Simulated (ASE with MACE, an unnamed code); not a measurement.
## W in place of Co at several sites of (10-13) twin boundary in hcp Co with 11 % W, 2 of 8 solute atoms at the boundaries (70 atoms)

Aim: make W in place of Co at several sites of (10-13) twin boundary in hcp Co with 11 % W, 2 of 8 solute atoms at the boundaries (70 atoms), relax each, and compare their energies.

Program: the unnamed code. Level of theory: Kohn-Sham DFT, PBE, PAW (set soft_2), plane waves. Results are calculated unless marked as measured.

### Step 1. Set-up

The cell holds 70 atoms: 62 Co and 8 W. Cell: a = 8.600 Å, b = 5.046 Å, c = 20.799 Å, α = 90.0°, β = 90.0°, γ = 116.1°. It derives from Co and W. Two grains of Co, mirror images, two boundaries a cell, the joint chosen and relaxed with the MACE-MP-0b2 potential; the cell scaled by Vegard's rule for 8 W among 70 atoms, 2 of them put at random on the 23 sites nearest the other grain and the rest on the 23 sites farthest from it; atoms relaxed with that potential at fixed cell. Lattice constants are starting values near those of PBE. Regions: lower grain, 38 atoms (34 Co and 4 W); upper grain, 32 atoms (28 Co and 4 W).

What the set-up can't give: The cell is under 6 Å thick along one periodic direction, so every atom has periodic images of itself close by, which move with it and show among its neighbours and in g(r). The levels lack spin–orbit coupling, which is large for the heavy elements here.

### Step 2. Single point at the start

The forces at the start show how far the geometry lies from a minimum of this functional.

Contents of input.yaml:

```yaml
crystal:
  lattice:
    - [8.59978, 0.0, 0.0]
    - [-2.22036, 4.53095, 0.0]
    - [0.0, 0.0, 20.79892]
  atoms:
    - { symbol: Co, position: [0.23617, 0.43035, 0.00025], spin: 1.7 }
    - { symbol: Co, position: [0.94343, 0.20925, 0.05178], spin: 1.7 }
    - { symbol: Co, position: [0.48039, 0.35933, 0.05526], spin: 1.7 }
    - { symbol: Co, position: [0.18502, 0.13748, 0.10089], spin: 1.7 }
    - { symbol: Co, position: [0.71677, 0.28901, 0.10949], spin: 1.7 }
    - { symbol: Co, position: [0.42184, 0.0666, 0.15627], spin: 1.7 }
    - { symbol: W, position: [0.96048, 0.22008, 0.17243] }
    - { symbol: Co, position: [0.66026, 0.5074, 0.21061], spin: 1.7 }
    - { symbol: Co, position: [0.21569, 0.16912, 0.22491], spin: 1.7 }
    - { symbol: Co, position: [0.8825, 0.40505, 0.27558], spin: 1.7 }
    - { symbol: W, position: [0.46399, 0.09957, 0.28015] }
    - { symbol: Co, position: [0.13347, 0.35023, 0.32476], spin: 1.7 }
    - { symbol: Co, position: [0.68283, 0.00543, 0.34084], spin: 1.7 }
    - { symbol: Co, position: [0.38249, 0.29284, 0.38191], spin: 1.7 }
    - { symbol: Co, position: [0.9146, 0.43031, 0.39671], spin: 1.7 }
    - { symbol: Co, position: [0.62139, 0.21742, 0.44097], spin: 1.7 }
    - { symbol: Co, position: [0.16025, 0.36981, 0.44249], spin: 1.7 }
    - { symbol: Co, position: [0.87126, 0.15633, 0.5006], spin: 1.7 }
    - { symbol: Co, position: [0.39087, 0.29001, 0.49917], spin: 1.7 }
    - { symbol: Co, position: [0.93015, 0.20267, 0.94619], spin: 1.7 }
    - { symbol: Co, position: [0.49031, 0.36834, 0.94418], spin: 1.7 }
    - { symbol: W, position: [0.18348, 0.13642, 0.89637] }
    - { symbol: Co, position: [0.7151, 0.2869, 0.88822], spin: 1.7 }
    - { symbol: Co, position: [0.42206, 0.06284, 0.8408], spin: 1.7 }
    - { symbol: Co, position: [0.95948, 0.22329, 0.82985], spin: 1.7 }
    - { symbol: Co, position: [0.6544, 0.48988, 0.78657], spin: 1.7 }
    - { symbol: Co, position: [0.20619, 0.15613, 0.77507], spin: 1.7 }
    - { symbol: W, position: [0.90183, 0.42602, 0.72457] }
    - { symbol: Co, position: [0.44183, 0.08159, 0.71999], spin: 1.7 }
    - { symbol: Co, position: [0.15169, 0.3657, 0.67317], spin: 1.7 }
    - { symbol: Co, position: [0.66988, 0.0057, 0.66218], spin: 1.7 }
    - { symbol: Co, position: [0.3811, 0.28358, 0.6172], spin: 1.7 }
    - { symbol: Co, position: [0.9161, 0.43765, 0.60228], spin: 1.7 }
    - { symbol: Co, position: [0.62435, 0.21699, 0.55909], spin: 1.7 }
    - { symbol: Co, position: [0.15838, 0.37055, 0.55614], spin: 1.7 }
    - { symbol: Co, position: [0.23553, 0.92291, 0.0001], spin: 1.7 }
    - { symbol: Co, position: [0.94372, 0.70567, 0.05227], spin: 1.7 }
    - { symbol: Co, position: [0.48187, 0.86219, 0.05437], spin: 1.7 }
    - { symbol: Co, position: [0.18675, 0.64111, 0.10206], spin: 1.7 }
    - { symbol: Co, position: [0.71809, 0.7869, 0.10631], spin: 1.7 }
    - { symbol: Co, position: [0.4234, 0.56678, 0.1549], spin: 1.7 }
    - { symbol: W, position: [0.96495, 0.72316, 0.17333] }
    - { symbol: Co, position: [0.65449, 0.97917, 0.20934], spin: 1.7 }
    - { symbol: Co, position: [0.21452, 0.6529, 0.22527], spin: 1.7 }
    - { symbol: Co, position: [0.89146, 0.92513, 0.27579], spin: 1.7 }
    - { symbol: Co, position: [0.44904, 0.58738, 0.2808], spin: 1.7 }
    - { symbol: W, position: [0.12857, 0.84463, 0.32555] }
    - { symbol: Co, position: [0.68636, 0.52246, 0.3405], spin: 1.7 }
    - { symbol: Co, position: [0.38021, 0.7791, 0.38228], spin: 1.7 }
    - { symbol: Co, position: [0.91883, 0.94557, 0.39782], spin: 1.7 }
    - { symbol: Co, position: [0.6234, 0.71692, 0.43913], spin: 1.7 }
    - { symbol: Co, position: [0.15862, 0.86992, 0.44497], spin: 1.7 }
    - { symbol: Co, position: [0.86999, 0.64856, 0.49944], spin: 1.7 }
    - { symbol: Co, position: [0.39238, 0.79713, 0.49908], spin: 1.7 }
    - { symbol: Co, position: [0.92916, 0.69212, 0.9468], spin: 1.7 }
    - { symbol: Co, position: [0.47875, 0.85939, 0.94161], spin: 1.7 }
    - { symbol: Co, position: [0.17686, 0.6316, 0.89646], spin: 1.7 }
    - { symbol: Co, position: [0.71677, 0.78913, 0.88845], spin: 1.7 }
    - { symbol: Co, position: [0.42403, 0.57083, 0.84103], spin: 1.7 }
    - { symbol: Co, position: [0.95882, 0.71499, 0.83008], spin: 1.7 }
    - { symbol: Co, position: [0.65533, 0.99339, 0.78624], spin: 1.7 }
    - { symbol: Co, position: [0.20693, 0.65378, 0.77737], spin: 1.7 }
    - { symbol: W, position: [0.89671, 0.92234, 0.72697] }
    - { symbol: Co, position: [0.44331, 0.58311, 0.72068], spin: 1.7 }
    - { symbol: Co, position: [0.15109, 0.86186, 0.67425], spin: 1.7 }
    - { symbol: Co, position: [0.66972, 0.49834, 0.66226], spin: 1.7 }
    - { symbol: Co, position: [0.38133, 0.78876, 0.61716], spin: 1.7 }
    - { symbol: Co, position: [0.9253, 0.94459, 0.60583], spin: 1.7 }
    - { symbol: W, position: [0.62953, 0.72026, 0.55876] }
    - { symbol: Co, position: [0.15922, 0.86936, 0.5577], spin: 1.7 }
magnetization:
  spin_polarized: true
kpoints:
  mp_grid: { grid: [2, 4, 1] }
hamiltonian:
  xc: pbe
scf:
  occupations: { method: fermi_dirac, width: 0.1 }
  lower_state_search: "off"
output:
  forces: true
```

Started as:

```console
dft run input.yaml --threads 6 --pin off --max-ram 102400MiB --backend cuda --events-out ev --progress --plain --runs-dir out
```

Numbers of over 12 decimals in the logs are rounded to 6 here.

Log:

```text
Engine: dft, x86_64-unknown-linux-gnu
Pseudopotentials: kind: paw
Pseudopotential: Co, paw, valence charge 17, recommended cutoff 420 eV (normal), Co.paw
Pseudopotential: W, paw, valence charge 14, recommended cutoff 420 eV (normal), W.paw
[... 5 lines on functional and potentials left out ...]
device memory: the entry about to start is reckoned to put 29.6 GiB on a device that reports 60.0 GiB free
GPU FFT provider: cuFFT
GPU libraries: cuBLAS 13.8.2, cuFFT 12.4.0, cuSOLVER 12.3.4
Crystal: 70 atoms, lattice volume = 810.434 Å³
Basis set: ecut = 420 eV, 15875 PW (Γ), exchange–correlation on 120×72×288 points (8 copies of the dense FFT grid, shifted against one another)
Bands: 763, of which v1, the nominal top of the filled ones, is band 583 counted from 1 (582 counted from 0)
Symmetry: 1 space group operations
Space group: P1 (ITA 1), of the structure as read, at distance tolerance 9.3e-5 Å
Magnetic group: BNS 1.1 (UNI 1), of the structure as read, at distance tolerance 9.3e-5 Å
k-points: 6 of 8 (time reversal used)
[... 5 lines on functional and potentials left out ...]
Initial density: superposition of atomic densities (chi_scale 0.1, normalization cell, long waves kept (reshape's long-wave potential 0.79 eV rms))
Starting moments: Σ|m| = 105.4 μB on 62 of 70 sites
Initial wavefunctions: pseudopotential atomic-orbital guess
GPU buffer pool allocated for 311040 grid points (all kernels)
GPU transforms: local potential and band sums: pruned to the plane-wave sphere, on 60×36×144
Functional: x = pbe(κ = 0.804, μ = 0.219515), c = pbe(β = 0.066725)
SCF iter   1: F=—  HF=-400979.266071 eV  |F-HF|=—  |Δ(HF+E_count)|=         —  Δρ=2.66e-1 (↑1.29e-1 ↓2.66e-1)  dr2=7.77e3  dr2_m=6.55e1  M=60.378 μB ∫|m|=65.294 μB  β_m=0.30  ethr=3.10e-3  ⟨swp⟩=4.0  Hψ=26691  notcnv=0  defer=729
preconditioner: auto → Kerker (q_TF=auto, 2.899 Å⁻¹)  [metal: Δε(μ)=0.002 eV  Ē_g=8.321 eV  σ=0.100 eV  W_gap=0.01  n_scr=336 (ndim 8)  ℏωp=32.2 eV  f_vac=0.002  D(μ)=94.65/eV (n_scr^D=1340)]
spin=Collinear: Kerker preconditioning applied to the charge; magnetization (m = ρ↑ − ρ↓) channel mixes plain (no charge-response kernel on spin).
SCF iter   2: F=—  HF=-401011.078396 eV  |F-HF|=—  |Δ(HF+E_count)|=    3.18e1  Δρ=3.19e-1 (↑2.02e-1 ↓3.19e-1)  dr2=3.78e3  dr2_m=6.41e1  M=56.106 μB ∫|m|=61.370 μB  β_m=0.30  ethr=3.10e-3  ⟨swp⟩=3.0  Hψ=22913  notcnv=0  defer=1249
SCF iter   3: F=—  HF=-400918.083385 eV  |F-HF|=—  |Δ(HF+E_count)|=    9.30e1  Δρ=1.52e-1 (↑9.36e-2 ↓1.52e-1)  dr2=1.69e3  dr2_m=1.08e1  M=63.750 μB ∫|m|=70.771 μB  β_m=0.30  ethr=3.10e-3  ⟨swp⟩=3.0  Hψ=19819  notcnv=0  defer=1110
SCF iter   4: F=—  HF=-400914.624000 eV  |F-HF|=—  |Δ(HF+E_count)|=    3.46e0  Δρ=1.68e-1 (↑1.23e-1 ↓1.68e-1)  dr2=1.19e3  dr2_m=1.20e1  M=63.500 μB ∫|m|=71.119 μB  β_m=0.30  ethr=3.10e-3  ⟨swp⟩=3.0  Hψ=19016  notcnv=0  defer=1147
SCF iter   5: F=—  HF=-400892.138070 eV  |F-HF|=—  |Δ(HF+E_count)|=    2.25e1  Δρ=4.99e-2 (↑2.69e-2 ↓4.99e-2)  dr2=4.98e1  dr2_m=4.33e0  M=70.820 μB ∫|m|=79.542 μB  β_m=0.30  ethr=3.10e-3  ⟨swp⟩=3.7  Hψ=25320  notcnv=0  defer=1136
SCF iter   6: F=—  HF=-400894.171654 eV  |F-HF|=—  |Δ(HF+E_count)|=    2.03e0  Δρ=7.57e-2 (↑3.96e-2 ↓7.57e-2)  dr2=8.94e1  dr2_m=5.62e0  M=71.284 μB ∫|m|=80.559 μB  β_m=0.30  ethr=3.10e-3  ⟨swp⟩=3.2  Hψ=11870  notcnv=0  defer=1142
SCF iter   7: F=—  HF=-400891.638518 eV  |F-HF|=—  |Δ(HF+E_count)|=    2.53e0  Δρ=2.84e-2 (↑1.85e-2 ↓2.84e-2)  dr2=8.45e0  dr2_m=3.03e0  M=73.244 μB ∫|m|=83.079 μB  β_m=0.30  ethr=3.10e-3  ⟨swp⟩=2.2  Hψ=9620  notcnv=0  defer=1135
SCF iter   8: F=—  HF=-400892.015893 eV  |F-HF|=—  |Δ(HF+E_count)|=   3.77e-1  Δρ=3.68e-2 (↑1.86e-2 ↓3.68e-2)  dr2=1.63e1  dr2_m=2.85e0  M=73.658 μB ∫|m|=84.026 μB  β_m=0.30  ethr=7.25e-4  ⟨swp⟩=2.5  Hψ=12158  notcnv=0  defer=1120
SCF iter   9: F=—  HF=-400891.662710 eV  |F-HF|=—  |Δ(HF+E_count)|=   3.53e-1  Δρ=1.94e-2 (↑1.94e-2 ↓1.47e-2)  dr2=9.73e0  dr2_m=1.37e0  M=73.703 μB ∫|m|=84.704 μB  β_m=0.30  ethr=7.25e-4  ⟨swp⟩=2.6  Hψ=13523  notcnv=0  defer=1112
SCF iter  10: F=—  HF=-400891.760605 eV  |F-HF|=—  |Δ(HF+E_count)|=   9.79e-2  Δρ=1.73e-2 (↑1.43e-2 ↓1.73e-2)  dr2=4.29e0  dr2_m=1.50e0  M=74.704 μB ∫|m|=85.959 μB  β_m=0.30  ethr=7.25e-4  ⟨swp⟩=1.9  Hψ=8725  notcnv=0  defer=1112
[...]
spin-set hold released at iteration 12 (site moments contracting): the magnetisation degrees of freedom join the quasi-Newton model from the next iteration; the mixer history was flushed
[...]
SCF iter  33: F=—  HF=-400892.099205 eV  |F-HF|=—  |Δ(HF+E_count)|=   4.05e-7  Δρ=1.66e-5 (↑9.74e-6 ↓1.66e-5)  dr2=1.36e-5  dr2_m=4.26e-7  M=78.265 μB ∫|m|=91.353 μB  β_m=0.29  ethr=1.09e-9  ⟨swp⟩=2.0  Hψ=8074  notcnv=0  defer=1112
SCF iter  34: F=—  HF=-400892.099205 eV  |F-HF|=—  |Δ(HF+E_count)|=   1.67e-7  Δρ=2.53e-5 (↑1.25e-5 ↓2.53e-5)  dr2=1.06e-5  dr2_m=7.95e-7  M=78.265 μB ∫|m|=91.353 μB  β_m=0.22  ethr=1.09e-9  ⟨swp⟩=1.0  Hψ=8044  notcnv=0  defer=1112
SCF iter  35: F=—  HF=-400892.099205 eV  |F-HF|=—  |Δ(HF+E_count)|=   2.34e-7  Δρ=1.12e-5 (↑4.82e-6 ↓1.12e-5)  dr2=1.29e-6  dr2_m=3.32e-7  M=78.265 μB ∫|m|=91.353 μB  β_m=0.27  ethr=9.06e-10  ⟨swp⟩=1.0  Hψ=8044  notcnv=0  defer=1112
SCF iter  36: F=—  HF=-400892.099205 eV  |F-HF|=—  |Δ(HF+E_count)|=   3.00e-8  Δρ=8.83e-6 (↑5.97e-6 ↓8.83e-6)  dr2=1.82e-6  dr2_m=1.86e-7  M=78.265 μB ∫|m|=91.352 μB  β_m=0.27  ethr=1.11e-10  ⟨swp⟩=1.0  Hψ=8044  notcnv=0  defer=1112
SCF iter  37: F=—  HF=-400892.099205 eV  |F-HF|=—  |Δ(HF+E_count)|=   2.88e-8  Δρ=8.91e-6 (↑3.64e-6 ↓8.91e-6)  dr2=1.18e-6  dr2_m=1.17e-7  M=78.265 μB ∫|m|=91.352 μB  β_m=0.21  ethr=1.11e-10  ⟨swp⟩=2.0  Hψ=10404  notcnv=0  defer=1112
SCF iter  38: F=—  HF=-400892.099205 eV  |F-HF|=—  |Δ(HF+E_count)|=   2.76e-8  Δρ=3.23e-6 (↑2.51e-6 ↓3.23e-6)  dr2=1.87e-7  dr2_m=4.75e-8  M=78.265 μB ∫|m|=91.352 μB  β_m=0.29  ethr=1.01e-10  ⟨swp⟩=1.0  Hψ=8044  notcnv=0  defer=1112
SCF iter  39: F=—  HF=-400892.099205 eV  |F-HF|=—  |Δ(HF+E_count)|=   5.47e-9  Δρ=3.72e-6 (↑1.99e-6 ↓3.72e-6)  dr2=3.04e-7  dr2_m=3.69e-8  M=78.265 μB ∫|m|=91.352 μB  β_m=0.34  ethr=8.58e-12  ⟨swp⟩=2.0  Hψ=16286  notcnv=0
SCF iter  40: F=—  HF=-400892.099205 eV  |F-HF|=—  |Δ(HF+E_count)|=   4.30e-8  Δρ=3.13e-6 (↑2.08e-6 ↓3.13e-6)  dr2=2.76e-7  dr2_m=2.11e-8  M=78.265 μB ∫|m|=91.352 μB  β_m=0.34  ethr=1.61e-11  ⟨swp⟩=1.0  Hψ=8044  notcnv=0  defer=1112
SCF iter  41: F=—  HF=-400892.099205 eV  |F-HF|=—  |Δ(HF+E_count)|=   8.03e-9  Δρ=5.02e-6 (↑1.74e-6 ↓5.02e-6)  dr2=3.36e-7  dr2_m=3.19e-8  M=78.265 μB ∫|m|=91.352 μB  β_m=0.27  ethr=1.61e-11  ⟨swp⟩=1.0  Hψ=8044  notcnv=0  defer=1112
SCF iter  42: F=-400892.099205 eV  HF=-400892.099205 eV  |F-HF|=2.95e-8  |Δ(HF+E_count)|=   7.97e-9  Δρ=1.44e-6 (↑1.02e-6 ↓1.44e-6)  dr2=3.26e-8  dr2_m=7.16e-9  M=78.265 μB ∫|m|=91.352 μB  ethr=8.58e-12  ⟨swp⟩=1.2  Hψ=17250  notcnv=0
SCF 1 converged in 42 iterations: F = -400892.099205 eV  dr2 = 3.26e-8
  greatest PAW one-centre occupation: 1.001 electrons in one spin orbital (limit 2), on the Co atom at site 55 (counted from 0), in its partial waves of l = 1
SCF converged after 42 iterations
Magnetization: 78.2649 μB (622.1325 up, 543.8675 down)
Absolute magnetization: 91.3753 μB (∫|ρ↑−ρ↓|, with the PAW one-centre terms)
Spin contamination: 2.3142 ħ² per cell (⟨S²⟩ above its minimum at these occupations)
Per-site moments (μB) at R_I (Å): [(1.503328, 1.026010), (1.545182, 0.906930), (1.737526, 0.953546), (1.283609, 1.018532), (1.393435, 1.013297), [...]
Free energy (F): -400892.099205 eV
Harris-Foulkes:  -400892.099205 eV  (|F-HF|=2.95e-8)
Internal energy: -400889.504344 eV  (E = F + TS)
E sigma→0 (E₀):  -400890.801774 eV
Entropy (-TS):   -2.594861 eV (-37.069 meV/atom)
Fermi energy:    18.954952 eV
--- Per-component energies (eV) ---
  E_band       = -15892.175448
  E_kinetic    = 31771.287710
  E_local      = -192058.445047  (includes V_loc(G=0)·N_el)
  E_nonlocal   = 28155.768875
  E_hartree    = 81092.726552
  E_xc         = -12000.740186
  E_vxc        = -14641.432196  (∫ρ·V_xc dr)
  E_paw        = -162442.630166  (= ΣΔE_a)
  E_vpaw       = -31304.800987  (= ΣTr[D̂ρ^β])
  E_aug_tail   = 0.004469  (compensation charges beyond the density's cutoff)
  E_ewald      = -175407.476551
  E_smearing   = -2.594861  (= −TS)
  E_closure    = -0.000000  (closes the sum)
  Σ components = -400892.099205   (vs F -400892.099205, Δ=0.00e0)
--- Forces (eV/Å), atoms counted from 1 ---
  atom   1  Co     0.18492047     0.04136615     0.09964143
  atom   2  Co    -0.18113766    -0.04080028     0.13834396
  atom   3  Co     0.03716442     0.01979170     0.12807826
  atom   4  Co     0.29910032     0.23960940    -0.16975520
  atom   5  Co    -0.15228251    -0.12951074    -0.06030743
  atom   6  Co    -0.16431752    -0.06692336     0.04548330
  atom   7  W     -0.14582847    -0.15523124    -0.30741728
  atom   8  Co     0.10762912    -0.11280489     0.12969290
  atom   9  Co     0.04040623    -0.06455068     0.07981895
  atom  10  Co     0.03926858     0.20070776    -0.06808022
  atom  11  W     -0.07509709    -0.04548574    -0.32455054
  atom  12  Co     0.39674175     0.21393990     0.07171256
  atom  13  Co    -0.05427796     0.00267921    -0.02041343
  atom  14  Co    -0.02810735    -0.05615955    -0.01780946
[...]
atom  69  W     -0.01862928     0.03760618     0.26146564
  atom  70  Co     0.16818268     0.07824531    -0.00142954
  max |Σ_I F_I| component: 2.50e-5 eV/Å
```

It took 18 s on 1 × NVIDIA H100 80GB HBM3 with 6 threads of AMD EPYC 7R13 (Zen 3), shared host; peak memory 1.6 GiB; 66 s of CPU time.

That memory is the host's; the program planned 29.6 GiB on the GPU.

The r.m.s. force at the start is 0.13 eV/Å.

(Continued in part 2 of 4.)

[Logs are printed without paths, hosts, clocks, repeated set-up lines and the standing remarks that a program may print on its own settings, such as how far it seeks lower states.]

[Hosts, paths, dates, database ids (printed as entryN), source tags and the programs' standing remarks are cut or masked in the printed files.]
